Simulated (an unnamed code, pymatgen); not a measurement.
**Powder pattern of HAuS₂**

```cif
data_sample
_cell_length_a 9.50373
_cell_length_b 3.54497
_cell_length_c 5.19883
_cell_angle_alpha 90.0000
_cell_angle_beta 96.2408
_cell_angle_gamma 90.0000
_space_group_name_H-M_alt 'C2/m'
_space_group_IT_number 12
loop_
_space_group_symop_operation_xyz
  'x,y,z'
  '-x,-y,-z'
  '-x,y,-z'
  'x,-y,z'
  'x+1/2,y+1/2,z'
  '-x+1/2,-y+1/2,-z'
  '-x+1/2,y+1/2,-z'
  'x+1/2,-y+1/2,z'
loop_
_atom_site_label
_atom_site_type_symbol
_atom_site_fract_x
_atom_site_fract_y
_atom_site_fract_z
_atom_site_occupancy
  Au1 Au 0.000000 0.500000 0.000000 1
  S1 S 0.10213 0.000000 0.26013 1
  H1 H 0.000000 0.000000 0.500000 1
```

The structure is made up (other elements in a known structure type) and was relaxed with DFT (PBE) in that symmetry; it need not be stable.

Give the powder pattern for X-rays of λ = 0.4138 Å, 2θ from 1° to 15° (the 25 strongest lines; no thermal factor).

| 2θ (°) | d (Å) | I | hkl |
| --- | --- | --- | --- |
| 4.589 | 5.1680 | 90.9 | 001 |
| 5.021 | 4.7237 | 100.0 | 200 |
| 6.425 | 3.6923 | 81.3 | 2 0 -1 |
| 7.148 | 3.3190 | 36.1 | 110 |
| 7.163 | 3.3120 | 15.0 | 201 |
| 8.348 | 2.8425 | 33.6 | 1 1 -1 |
| 8.644 | 2.7454 | 68.7 | 111 |
| 9.981 | 2.3785 | 12.2 | 2 0 -2 |
| 10.083 | 2.3543 | 38.1 | 310 |
| 10.589 | 2.2423 | 19.3 | 4 0 -1 |
| 10.737 | 2.2114 | 12.9 | 3 1 -1 |
| 10.943 | 2.1698 | 11.5 | 202 |
| 11.419 | 2.0797 | 37.8 | 311 |
| 11.430 | 2.0778 | 36.3 | 1 1 -2 |
| 11.863 | 2.0022 | 30.4 | 112 |
| 12.869 | 1.8461 | 12.6 | 4 0 -2 |
| 13.089 | 1.8153 | 13.4 | 3 1 -2 |
| 13.407 | 1.7725 | 12.6 | 020 |
| 14.177 | 1.6766 | 12.0 | 021 |
| 14.200 | 1.6739 | 9.1 | 312 |
| 14.256 | 1.6674 | 20.9 | 510 |
| 14.324 | 1.6595 | 14.5 | 220 |
| 14.355 | 1.6560 | 9.9 | 402 |
| 14.555 | 1.6333 | 11.8 | 5 1 -1 |
| 14.879 | 1.5979 | 18.0 | 2 2 -1 |

The strongest lines are 200 at 5.02°, 001 at 4.59° and 2 0 -1 at 6.42°. These are simulated lines (pymatgen; kinematic powder X-ray diffraction, neutral independent atoms without anomalous dispersion, Lorentz-polarisation factor of an unpolarised beam without monochromator).

Intensity goes as |F|² × multiplicity × Lorentz-polarisation factor, with F = Σ f exp(−B s²) × Σ exp 2πi(hx + ky + lz) over the elements, s = sin θ/λ (f in electrons):

| hkl | s (Å⁻¹) | Au: f·T × phase sum | S: f·T × phase sum | H: f·T × phase sum | abs F | m | LP | I |
| --- | --- | --- | --- | --- | --- | --- | --- | --- |
| 200 | 0.106 | 74.72 × (2.00) | 13.99 × (1.13) | 0.79 × (2.00) | 166.9 | 2 | 1039.4 | 100.0 |
| 2 0 -2 | 0.210 | 66.49 × (2.00) | 10.85 × (-1.61) | 0.45 × (2.00) | 116.4 | 2 | 261.3 | 12.2 |
| 310 | 0.212 | 66.31 × (-2.00) | 10.80 × (-1.39) | 0.45 × (2.00) | 146.7 | 4 | 256.0 | 38.1 |

For 200, |F| is 81 % of what all atoms in phase would give; for 2 0 -2 it is 66 %.

Give the powder pattern for neutrons of λ = 1.5402 Å, 2θ from 0° to 55° (lines of intensity 1 or more; no thermal factor).

| 2θ (°) | d (Å) | I | hkl |
| --- | --- | --- | --- |
| 17.139 | 5.1680 | 84.0 | 001 |
| 18.765 | 4.7237 | 17.6 | 200 |
| 24.077 | 3.6923 | 100.0 | 2 0 -1 |
| 26.833 | 3.3190 | 26.9 | 110 |
| 26.891 | 3.3120 | 9.8 | 201 |
| 32.581 | 2.7454 | 23.2 | 111 |
| 38.186 | 2.3543 | 53.6 | 310 |
| 40.174 | 2.2423 | 29.9 | 4 0 -1 |
| 41.576 | 2.1698 | 1.1 | 202 |
| 43.468 | 2.0797 | 19.8 | 311 |
| 43.510 | 2.0778 | 63.6 | 1 1 -2 |
| 43.794 | 2.0650 | 8.7 | 401 |
| 45.241 | 2.0022 | 53.3 | 112 |
| 49.308 | 1.8461 | 6.5 | 4 0 -2 |
| 50.203 | 1.8153 | 19.0 | 3 1 -2 |
| 51.504 | 1.7725 | 8.2 | 020 |
| 53.108 | 1.7227 | 13.2 | 003 |
| 54.630 | 1.6782 | 3.2 | 2 0 -3 |
| 54.686 | 1.6766 | 19.7 | 021 |
| 54.782 | 1.6739 | 12.3 | 312 |

The strongest lines are 2 0 -1 at 24.08°, 001 at 17.14° and 1 1 -2 at 43.51°. These are simulated lines (pymatgen; kinematic powder neutron diffraction, constant wavelength, bound coherent scattering lengths of natural elements, Lorentz factor 1/(sin² θ cos θ), nuclear scattering alone).

Scattering powers: Au Z = 79, b = 7.63 fm, S Z = 16, b = 2.847 fm and H Z = 1, b = -3.739 fm. H scatters neutrons with a negative length.

Natural hydrogen adds a large incoherent background, which is why such samples are usually deuterated.

Measured cost of the runs behind these results (HAuS2), all on 4 threads of Intel Xeon Platinum 8559C (Emerald Rapids), shared host:

| program | run | level | atoms | k-mesh | cutoff | wall time |
| --- | --- | --- | --- | --- | --- | --- |
| pymatgen | X-ray powder pattern | – | – | – | – | 1.1 s |
| pymatgen | neutron powder pattern | – | – | – | – | 1.2 s |
| unnamed code | cell relaxation | PBE | 4 | 8×8×5 | 420 eV | 20 s |

[Logs are printed without paths, hosts, clocks, repeated set-up lines and the standing remarks that a program may print on its own settings, such as how far it seeks lower states.]

[A formula made up here can match a known compound.]
